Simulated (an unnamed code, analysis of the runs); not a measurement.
# Scatterers in a linear Ta chain, part 3 of 3

Which defect blocks the current most, and in which spin?

unnamed code; DFT PBE, plane waves, PAW; relaxation of a chain's period (the session's first sound run).

So far, conductance of the junction (G₀): step 5 (transmission, 14 atoms, defect HH set into the chain) 0.646; step 8 (the open system, 13 atoms, defect C set into the chain) 1.01; step 10 (the open system, 12 atoms, defect abrupt collinear domain wall) 4.06.

In doubt: warnings of the run leave room for a lower electronic state, so energies may not be the lowest and differences between runs may mislead.

## (11) Landauer integrals, 12 atoms

This step: Landauer integrals over the computed T(E), interpolated linearly between its energies (analysis of the runs above).

Numbers from this step:

| Property | Result |
| --- | --- |
| conductance at 300 K, interpolated from T(E) | 4.076 G₀ |
| thermopower at 300 K | -5.457 μV/K |
| Lorenz number over L0 | 1.051 |
| spin polarisation of the transmission | 0 % |

T(E) held rigid; rough near sharp steps of T(E). The conductance at 300 K by shift of the leads' level:

| shift of the leads' level (eV) | conductance at 300 K (G₀) |
| --- | --- |
| -1.65 | 2.97 |
| -1.55 | 2.98 |
| -1.45 | 3.04 |
| -1.40 | 3.25 |
| -1.30 | 3.77 |
| -1.20 | 3.90 |
| -1.10 | 3.94 |
| -1.05 | 3.95 |
| -0.95 | 3.97 |
| -0.85 | 3.98 |
| -0.75 | 3.98 |
| -0.65 | 3.99 |
| -0.60 | 3.99 |
| -0.50 | 3.99 |
| -0.40 | 3.99 |
| -0.30 | 3.99 |
| -0.20 | 3.99 |
| -0.15 | 3.99 |
| -0.05 | 4.01 |
| 0.05 | 4.33 |
| 0.15 | 5.21 |
| 0.20 | 5.50 |
| 0.30 | 5.74 |
| 0.40 | 5.84 |
| 0.50 | 5.89 |
| 0.60 | 5.92 |
| 0.65 | 5.94 |
| 0.75 | 5.95 |
| 0.85 | 5.96 |
| 0.95 | 5.96 |
| 1.05 | 5.95 |
| 1.10 | 5.94 |
| 1.20 | 5.90 |
| 1.30 | 5.57 |
| 1.40 | 4.12 |
| 1.45 | 3.73 |
| 1.55 | 2.83 |
| 1.65 | 1.26 |

T(E) held rigid; rough near sharp steps of T(E). The thermopower at 300 K by shift of the leads' level:

shift of the leads' level (eV), thermopower at 300 K (μV/K) and a bar from the least value:
```
    -1.65       -0.4 ######
    -1.55       -0.5 ######
    -1.45       -5.8 ###
    -1.40      -12.7 
    -1.30       -5.2 ####
    -1.20       -1.3 ######
    -1.10       -0.5 ######
    -1.05       -0.4 ######
    -0.95       -0.2 ######
    -0.85       -0.1 ######
    -0.75       -0.1 ######
    -0.65       -0.1 ######
    -0.60       -0.1 ######
    -0.50        0.0 ######
    -0.40        0.0 ######
    -0.30        0.0 ######
    -0.20        0.0 ######
    -0.15       -0.1 ######
    -0.05       -1.4 #####
     0.05      -11.7 #
     0.15      -10.4 #
     0.20       -5.7 ###
     0.30       -1.9 #####
     0.40       -0.9 ######
     0.50       -0.5 ######
     0.60       -0.3 ######
     0.65       -0.2 ######
     0.75       -0.1 ######
     0.85        0.0 ######
     0.95        0.0 ######
     1.05        0.1 ######
     1.10        0.3 ######
     1.20        1.3 #######
     1.30       12.1 ############
     1.40       20.1 ################
     1.45       13.3 #############
     1.55       39.1 #########################
     1.65       49.2 ##############################
```

The two levels move by half the bias each and T(E) is held rigid. Current from the zero-bias T(E) against bias:

| bias (V) | current from the zero-bias T(E) (μA) |
| --- | --- |
| 0.000 | 0 |
| 0.100 | 31.8 |
| 0.200 | 64.9 |
| 0.300 | 99.7 |
| 0.400 | 136 |
| 0.500 | 173 |
| 0.600 | 211 |
| 0.700 | 248 |
| 0.800 | 286 |
| 0.900 | 325 |
| 1.000 | 363 |
| 1.100 | 401 |
| 1.200 | 440 |
| 1.300 | 478 |
| 1.400 | 516 |
| 1.500 | 555 |
| 1.600 | 593 |
| 1.700 | 632 |
| 1.800 | 670 |
| 1.900 | 709 |
| 2.000 | 747 |

The thermopower is -5.46 μV/K. The Lorenz ratio is 1.05, where the Wiedemann-Franz law gives 1. Moving the level by up to 0.1 eV either way gives -14 to -0.30 μV/K.

## (12) The same system on other settings

This step: DFT PBE, plane waves, PAW; transmission of a junction in a chain; changed: output.transmission.temperature = 0.5, scf.max_iter = 80 (unnamed code).

System of this step: linear Ta chain, HH set into the chain. The cell holds 14 atoms: 12 Ta and 2 H. Its edges and angles: a = 7.500 Å, b = 7.500 Å, c = 30.591 Å, α = 90.0°, β = 90.0°, γ = 90.0°. Regions: held atoms, 7 atoms (7 Ta); free atoms, 7 atoms (5 Ta and 2 H). Vacuum lies along a and b. The structure's axis is c.

The input of the transmission run (HH set into the chain) is made doubtful on purpose. The ELF is not written this time.

input.yaml

```yaml
crystal:
  lattice:
    - [7.5, 0.0, 0.0]
    - [0.0, 7.5, 0.0]
    - [0.0, 0.0, 30.5905189942]
  atoms:
    - { symbol: Ta, position: [0.5, 0.5, 0.0], spin: 0.49 }
    - { symbol: Ta, position: [0.5, 0.5, 0.079228031], spin: 0.49 }
    - { symbol: Ta, position: [0.5, 0.5, 0.158456062], spin: 0.49 }
    - { symbol: Ta, position: [0.5, 0.5, 0.237684093], spin: 0.49 }
    - { symbol: Ta, position: [0.5, 0.5, 0.3088323118], spin: 0.41 }
    - { symbol: Ta, position: [0.5, 0.5, 0.3933459488], spin: 0.33 }
    - { symbol: Ta, position: [0.5, 0.5, 0.4629987697], spin: 0.24 }
    - { symbol: Ta, position: [0.5, 0.5, 0.6110070452], spin: 0.25 }
    - { symbol: Ta, position: [0.5, 0.5, 0.6810815041], spin: 0.26 }
    - { symbol: Ta, position: [0.5, 0.5, 0.762315907], spin: 0.49 }
    - { symbol: Ta, position: [0.5, 0.5, 0.841543938], spin: 0.49 }
    - { symbol: Ta, position: [0.5, 0.5, 0.920771969], spin: 0.49 }
    - { symbol: H, position: [0.5, 0.5, 0.5213542964] }
    - { symbol: H, position: [0.5, 0.5, 0.5526238796] }
magnetization:
  spin_polarized: true
kpoints:
  mp_grid: { grid: [1, 1, 4] }
scf:
  occupations: { method: fermi_dirac, width: 0.05 }
  max_iter: 80
hamiltonian:
  xc: pbe
output:
  transmission:
    e_range: [-2, 2]
    de: 0.035
    kmesh: [1, 1]
    reduced_basis: true
    leads: [[11, 0]]
    temperature: 0.5
  dos: { projected: true, e_range: [-4, 3] }
  write_potential: true
  write_density: true
  volumetric_format: npy
```

Run with:

```
> dft run input.yaml --threads 4 --pin off --max-ram 8192MiB --backend cpu --events-out ev --progress --plain --runs-dir out
```

Elapsed: 0.08 s, on 4 threads of Intel Xeon Platinum 8259CL at 2.50GHz (Skylake/Cascade Lake), shared host; peak memory 0.096 GiB.

The input was rejected at the start.

The program's message: “Error: invalid value for `output.transmission.temperature`: must be finite and ≥ 1.2; got 0.5 K”

The change that led to it: output.transmission.temperature = 0.5.

## (13) Outcome

```json
{
  "conductance of the perfect wire": "5.17 G₀",
  "conductance, HH set into the chain": "0.646 G₀",
  "thermopower, HH set into the chain": "1.68 μV/K",
  "conductance, C set into the chain": "1.01 G₀",
  "thermopower, C set into the chain": "-2.55 μV/K",
  "conductance, abrupt collinear domain wall": "4.06 G₀",
  "thermopower, abrupt collinear domain wall": "-5.46 μV/K"
}
```

In words: The lowest conductance comes with HH set into the chain (0.646 G₀) and the highest with abrupt collinear domain wall (4.06 G₀). With HH set into the chain, 13 % of the conductance of that run's own lead (5.09 G₀) is left, so it blocks most of the current. With C set into the chain, 20 % of the conductance of that run's own lead (5.18 G₀) is left, so it blocks most of the current. With abrupt collinear domain wall, 80 % of the conductance of that run's own lead (5.07 G₀) is left. Transport is coherent and elastic here: the atoms are frozen, so scattering by vibrations plays no part. The free region is short: held atoms still bear up to 3.4 eV/Å after a relaxation, and in that cell it isn't centred on the defect. Spin-orbit coupling is left out, which matters for the bands of heavy atoms. No search over magnetic orders was made; another may lie lower. In 3 runs the program finds the step of the lead's Hamiltonian too large, so longer leads may change the transmission. The program warns that another magnetic order came up in at least one run, so relaxation and transmission may not share one magnetic state, and it may not be the lowest. For the perfect chain only parallel moments were started; its antiparallel and spiral orders were not tested. Conductances of a perfect chain off the multiples of half a G0 come from band edges within the thermal window; the square box also splits pairs of bands that an isolated chain keeps degenerate, which moves such edges. The lead's cell of one atom keeps the chain straight and evenly spaced; a zigzag or dimerised form may lie lower.

[Logs are printed without paths, hosts, clocks, repeated set-up lines and the standing remarks that a program may print on its own settings, such as how far it seeks lower states.]

[Hosts, paths, dates, database ids (printed as entryN), source tags and the programs' standing remarks are cut or masked in the printed files.]
